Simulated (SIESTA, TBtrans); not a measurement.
# Green-function transport: 1 layer of Pt in Rh(100), on the host's in-plane sites, first of a series, part 2 of 2

How does the conductance change along a series of junctions, the first being 1 layer of Pt in Rh(100), on the host's in-plane sites? The current runs along the third cell vector; the first and last atoms are layers of the leads.

SIESTA 5.4.2 and TBtrans 5.4.2; PBE, numerical atomic orbitals (DZP), PseudoDojo norm-conserving files converted to PSML; Green functions with half-infinite leads (the session's first sound run).

So far, conductance (G₀): step 4 (transmission at zero bias, 14 atoms, case layers 1) 1.79; step 6 (2 layers of Pt in Rh(100), on the host's in-plane sites, case …) 1.46; step 8 (16 atoms, case layers 3) 1.32; step 10 (16 atoms, case layers 4) 1.25.

## Step 11: The junction at zero bias, 18 atoms, case layers 5

This step: PBE, numerical atomic orbitals (DZP), PseudoDojo norm-conserving files converted to PSML; periodic run of the junction (SIESTA 5.4.2).

System of this step: 5 layers of Pt in Rh(100), on the host's in-plane sites. The cell holds 18 atoms: 13 Rh and 5 Pt. Cell: a = 2.708 Å, b = 2.708 Å, c = 35.559 Å, α = 90.0°, β = 90.0°, γ = 90.0°. Regions: left electrode layer, 4 atoms (4 Rh); scattering region, 10 atoms (5 Rh and 5 Pt); right electrode layer, 4 atoms (4 Rh). The structure's axis is c.

Changed here: layers 5.

Contents of DEV.fdf:

```
SystemLabel DEV
NumberOfAtoms 18
NumberOfSpecies 2
%block ChemicalSpeciesLabel
  1 45 Rh
  2 78 Pt
%endblock ChemicalSpeciesLabel
LatticeConstant 1.0 Ang
%block LatticeVectors
  2.708219 0.000000 0.000000
  0.000000 2.708219 0.000000
  0.000000 0.000000 35.558849
%endblock LatticeVectors
AtomicCoordinatesFormat Ang
%block AtomicCoordinatesAndAtomicSpecies
  0.000000 0.000000 0.957500 1
  1.354109 1.354109 2.872500 1
  0.000000 0.000000 4.787500 1
  1.354109 1.354109 6.702500 1
  0.000000 0.000000 8.617500 1
  1.354109 1.354109 10.532500 1
  0.000000 0.000000 12.556385 2
  1.354109 1.354109 14.689155 2
  0.000000 0.000000 16.821924 2
  1.354109 1.354109 18.954694 2
  0.000000 0.000000 21.087464 2
  1.354109 1.354109 23.111349 1
  0.000000 0.000000 25.026349 1
  1.354109 1.354109 26.941349 1
  0.000000 0.000000 28.856349 1
  1.354109 1.354109 30.771349 1
  0.000000 0.000000 32.686349 1
  1.354109 1.354109 34.601349 1
%endblock AtomicCoordinatesAndAtomicSpecies
XC.Functional GGA
XC.Authors PBE
PAO.BasisSize DZP
PAO.EnergyShift 0.01 Ry
PAO.SplitNorm 0.15
Mesh.Cutoff 300 Ry
ElectronicTemperature 300 K
Spin non-polarized
MaxSCFIterations 200
SCF.MustConverge true
SCF.DM.Tolerance 0.0001
SCF.H.Tolerance 0.001 eV
SCF.Mixer.Method Pulay
SCF.Mixer.Weight 0.05
SCF.Mixer.History 10
WriteMullikenPop 1
%block kgrid.MonkhorstPack
  10 0 0 0.0
  0 10 0 0.0
  0 0 2 0.0
%endblock kgrid.MonkhorstPack
%block TS.Elecs
  Left
  Right
%endblock TS.Elecs
%block TS.Elec.Left
  HS ELEC.TSHS
  DM-init bulk
  chemical-potential Left
  semi-inf-direction -A3
  electrode-position 1
  bulk true
  Eta 0.0001 eV
  Out-of-core true
  tbt.Out-of-core false
%endblock TS.Elec.Left
%block TS.Elec.Right
  HS ELEC.TSHS
  DM-init bulk
  chemical-potential Right
  semi-inf-direction +A3
  electrode-position end -1
  bulk true
  Eta 0.0001 eV
  Out-of-core true
  tbt.Out-of-core false
%endblock TS.Elec.Right
%block TS.ChemPots
  Left
  Right
%endblock TS.ChemPots
%block TS.ChemPot.Left
  mu V/2
  contour.eq
    begin
      C-Left
      T-Left
    end
%endblock TS.ChemPot.Left
%block TS.Contour.C-Left
  part circle
  from -120.0 eV + V/2 to -10 kT + V/2
  points 40
  method g-legendre
%endblock TS.Contour.C-Left
%block TS.Contour.T-Left
  part tail
  from prev to inf
  points 10
  method g-fermi
%endblock TS.Contour.T-Left
%block TS.ChemPot.Right
  mu -V/2
  contour.eq
    begin
      C-Right
      T-Right
    end
%endblock TS.ChemPot.Right
%block TS.Contour.C-Right
  part circle
  from -120.0 eV - V/2 to -10 kT - V/2
  points 40
  method g-legendre
%endblock TS.Contour.C-Right
%block TS.Contour.T-Right
  part tail
  from prev to inf
  points 10
  method g-fermi
%endblock TS.Contour.T-Right
TS.Elecs.Neglect.Principal true
TS.Contours.Eq.Pole 2.5 eV
%block TS.Contours.nEq
  neq
%endblock TS.Contours.nEq
%block TS.Contour.nEq.neq
  part line
  from -|V|/2 - 5 kT to |V|/2 + 5 kT
  delta 0.02 eV
  method mid-rule
%endblock TS.Contour.nEq.neq
Diag.ParallelOverK true
SaveElectrostaticPotential true
DM.UseSaveDM true
SolutionMethod diagon
TS.HS.Save true
```

Run with:

```bash
OMP_NUM_THREADS=1 mpirun -n 4 siesta DEV.fdf > s4.scf0.out
```

Elapsed: 4.5 min, on 4 MPI ranks of Arm Neoverse V1, shared host; peak memory 1 GiB.

Counted from each run's Fermi level, the end layer's on-site energies lie 0.0023 eV from those of the bulk electrode, a small step on average.

## Step 12: Transmission at zero bias, 18 atoms, case layers 5

This step: PBE, numerical atomic orbitals (DZP), PseudoDojo norm-conserving files converted to PSML; Hamiltonian of the periodic cell between leads' self-energies (TBtrans 5.4.2).

Contents of TBT.fdf:

```
TS.Voltage 0 eV
TBT.HS DEV.TSHS
%block TBT.k
  18 0 0 0.0
  0 18 0 0.0
  0 0 1 0.0
%endblock TBT.k
%block TBT.Contour.line
  from -1.02 eV to 1.02 eV
  delta 0.04 eV
  method mid-rule
%endblock TBT.Contour.line
TBT.T.Bulk true
TBT.DOS.Gf true
TBT.T.Eig 0
TBT.Elecs.Eta 0.0001 eV
%include DEV.fdf
```

Run with:

```bash
OMP_NUM_THREADS=1 mpirun -n 4 tbtrans TBT.fdf > s4.tbt0.out
```

The job ended after 1.9 min (4 MPI ranks; peak memory 0.23 GiB).

One spin. Transmission against energy, zero at the Fermi level:

```csv
energy (eV),transmission
-1.000,1.41
-0.920,1.43
-0.800,1.35
-0.720,1.35
-0.600,1.41
-0.520,1.44
-0.440,1.45
-0.360,1.50
-0.320,1.49
-0.240,1.46
-0.160,1.38
-0.040,1.28
0.000,1.20
0.040,1.16
0.160,1.09
0.240,0.912
0.320,0.777
0.440,0.657
0.520,0.602
0.600,0.595
0.720,0.581
0.800,0.590
0.920,0.597
1.000,0.683
```

The conductance is 1.22 G0, 32 % under that of the case layers 1. Per area that is a resistance of 7.8e-4 Ω µm², or 0.361 fΩ m² once the contact resistance of the lead's 2.267 channels (thermal mean) is taken off.

## Step 13: Self-consistent junction, 0 V, 18 atoms, case layers 6

This step: PBE, numerical atomic orbitals (DZP), PseudoDojo norm-conserving files converted to PSML; periodic run of the junction (SIESTA 5.4.2).

System of this step: 6 layers of Pt in Rh(100), on the host's in-plane sites. The cell holds 18 atoms: 12 Rh and 6 Pt. Its edges and angles: a = 2.708 Å, b = 2.708 Å, c = 35.777 Å, α = 90.0°, β = 90.0°, γ = 90.0°. Regions: left electrode layer, 4 atoms (4 Rh); scattering region, 10 atoms (4 Rh and 6 Pt); right electrode layer, 4 atoms (4 Rh). The structure's axis is c.

Changed here: layers 6.

DEV.fdf, as its differences from that of step 11:

```diff
@@ -11,3 +11,3 @@
   0.000000 2.708219 0.000000
-  0.000000 0.000000 35.558849
+  0.000000 0.000000 35.776619
 %endblock LatticeVectors
@@ -26,9 +26,9 @@
   0.000000 0.000000 21.087464 2
-  1.354109 1.354109 23.111349 1
-  0.000000 0.000000 25.026349 1
-  1.354109 1.354109 26.941349 1
-  0.000000 0.000000 28.856349 1
-  1.354109 1.354109 30.771349 1
-  0.000000 0.000000 32.686349 1
-  1.354109 1.354109 34.601349 1
+  1.354109 1.354109 23.220234 2
+  0.000000 0.000000 25.244119 1
+  1.354109 1.354109 27.159119 1
+  0.000000 0.000000 29.074119 1
+  1.354109 1.354109 30.989119 1
+  0.000000 0.000000 32.904119 1
+  1.354109 1.354109 34.819119 1
 %endblock AtomicCoordinatesAndAtomicSpecies
```

Run with:

```bash
OMP_NUM_THREADS=1 mpirun -n 4 siesta DEV.fdf > s5.scf0.out
```

Elapsed: 4.4 min, on 4 MPI ranks; peak memory 1 GiB.

Counted from each run's Fermi level, the end layer's on-site energies lie 0.0048 eV from those of the bulk electrode, a small step on average.

## Step 14: Transmission at zero bias, 18 atoms, case layers 6

This step: PBE, numerical atomic orbitals (DZP), PseudoDojo norm-conserving files converted to PSML; Hamiltonian of the periodic cell between leads' self-energies (TBtrans 5.4.2).

TBT.fdf is that of step 12.

Run with:

```bash
OMP_NUM_THREADS=1 mpirun -n 4 tbtrans TBT.fdf > s5.tbt0.out
```

Wall time 1.9 min (4 MPI ranks); peak memory 0.25 GiB.

One spin. Table of transmission by energy, zero at the Fermi level:

energy (eV), transmission and a bar from the least value:
```
   -1.000       1.36 ##########################
   -0.960       1.36 ##########################
   -0.880       1.39 ###########################
   -0.840       1.41 ############################
   -0.800       1.38 ###########################
   -0.720       1.35 ##########################
   -0.680       1.38 ###########################
   -0.640       1.36 ##########################
   -0.560       1.44 #############################
   -0.520       1.44 #############################
   -0.440       1.43 ############################
   -0.400       1.43 ############################
   -0.360       1.47 ##############################
   -0.280       1.47 ##############################
   -0.240       1.44 #############################
   -0.200       1.39 ###########################
   -0.120       1.37 ##########################
   -0.080       1.29 ########################
   -0.040       1.24 ######################
    0.000       1.17 ####################
    0.040       1.13 ###################
    0.080       1.09 #################
    0.120       1.12 ##################
    0.200       0.94 ############
    0.240       0.90 ###########
    0.280       0.82 ########
    0.360       0.67 ###
    0.400       0.63 ##
    0.440       0.62 ##
    0.520       0.59 #
    0.560       0.59 #
    0.640       0.58 
    0.680       0.57 
    0.720       0.59 #
    0.800       0.60 #
    0.840       0.60 #
    0.880       0.60 #
    0.960       0.64 ##
    1.000       0.68 ####
```

The conductance is 1.18 G0, 0.66 times that of the case layers 1. Per area that is a resistance of 8.0e-4 Ω µm², or 0.384 fΩ m² once the contact resistance of the lead's 2.267 channels (thermal mean) is taken off.

## Step 15: Comparing the runs

Results by setting:

```csv
case,conductance (G₀)
layers 1,1.791
layers 2,1.462
layers 3,1.318
layers 4,1.252
layers 5,1.216
layers 6,1.182
```

The runs together. The transmission by energy, zero at the Fermi level:

```csv
energy (eV),layers 1,layers 2,layers 3,layers 4,layers 5,layers 6
-1.000,1.75,1.55,1.53,1.49,1.41,1.36
-0.960,1.80,1.56,1.53,1.48,1.41,1.36
-0.920,1.79,1.58,1.52,1.48,1.43,1.40
-0.840,1.68,1.49,1.46,1.43,1.37,1.41
-0.760,1.63,1.43,1.37,1.37,1.32,1.34
-0.680,1.62,1.48,1.45,1.42,1.36,1.38
-0.600,1.66,1.49,1.48,1.45,1.41,1.40
-0.520,1.70,1.52,1.50,1.49,1.44,1.44
-0.440,1.71,1.52,1.54,1.51,1.45,1.43
-0.360,1.74,1.54,1.52,1.48,1.50,1.47
-0.280,1.77,1.56,1.51,1.54,1.49,1.47
-0.200,1.77,1.54,1.47,1.48,1.43,1.39
-0.120,1.74,1.49,1.37,1.36,1.36,1.37
-0.040,1.76,1.46,1.33,1.30,1.28,1.24
0.000,1.76,1.46,1.31,1.23,1.20,1.17
0.040,1.84,1.46,1.29,1.22,1.16,1.13
0.080,1.89,1.49,1.30,1.22,1.16,1.09
0.120,1.87,1.48,1.26,1.16,1.15,1.12
0.200,1.79,1.42,1.19,1.05,0.995,0.944
0.280,1.76,1.30,1.09,0.962,0.861,0.825
0.360,1.67,1.18,0.910,0.807,0.716,0.672
0.440,1.49,1.04,0.820,0.714,0.657,0.624
0.520,1.24,0.873,0.703,0.636,0.602,0.588
0.600,1.02,0.757,0.652,0.614,0.595,0.587
0.680,0.820,0.661,0.607,0.581,0.573,0.572
0.760,0.774,0.648,0.607,0.600,0.588,0.596
0.840,0.699,0.619,0.608,0.597,0.592,0.596
0.920,0.619,0.603,0.598,0.605,0.597,0.598
1.000,0.679,0.669,0.670,0.676,0.683,0.677
```

## Step 16: The series

This step: conductance over a series of junctions (SIESTA post-processed).

The members are gathered to read the trend.

Conductance against layers:

```csv
layers,"conductance (G0 = 2e²/h, a cell)"
1.00,1.79
2.00,1.46
3.00,1.32
4.00,1.25
5.00,1.22
6.00,1.18
```

## Step 17: Results

| Property | Result |
| --- | --- |
| conductance, layers 1 | 1.79 G₀ |
| conductance, layers 6 | 1.18 G₀ |

What this shows: The conductance goes from 1.79 to 1.18 G0 as the number of layers goes from 1 to 6, falling at every step. In the case layers 1 the junction passes 79 % of what the lead's channels allow. The geometry stands as built, unrelaxed. The transverse mesh and the energy step were not refined, so the conductance is not shown to be converged. The film keeps the host's in-plane lattice and layer stacking, a strained phase that need not be stable. Spin-orbit coupling is left out. Of the session's 19 records, 5 are not shown: repeated electrode runs and relaxations, cycles of the same form as earlier ones, some side tests of settings, or summaries that rest on unsound runs.

[Logs are printed without paths, hosts, clocks, repeated set-up lines and the standing remarks that a program may print on its own settings, such as how far it seeks lower states.]

[Hosts, paths, dates, database ids (printed as entryN), source tags and the programs' standing remarks are cut or masked in the printed files.]
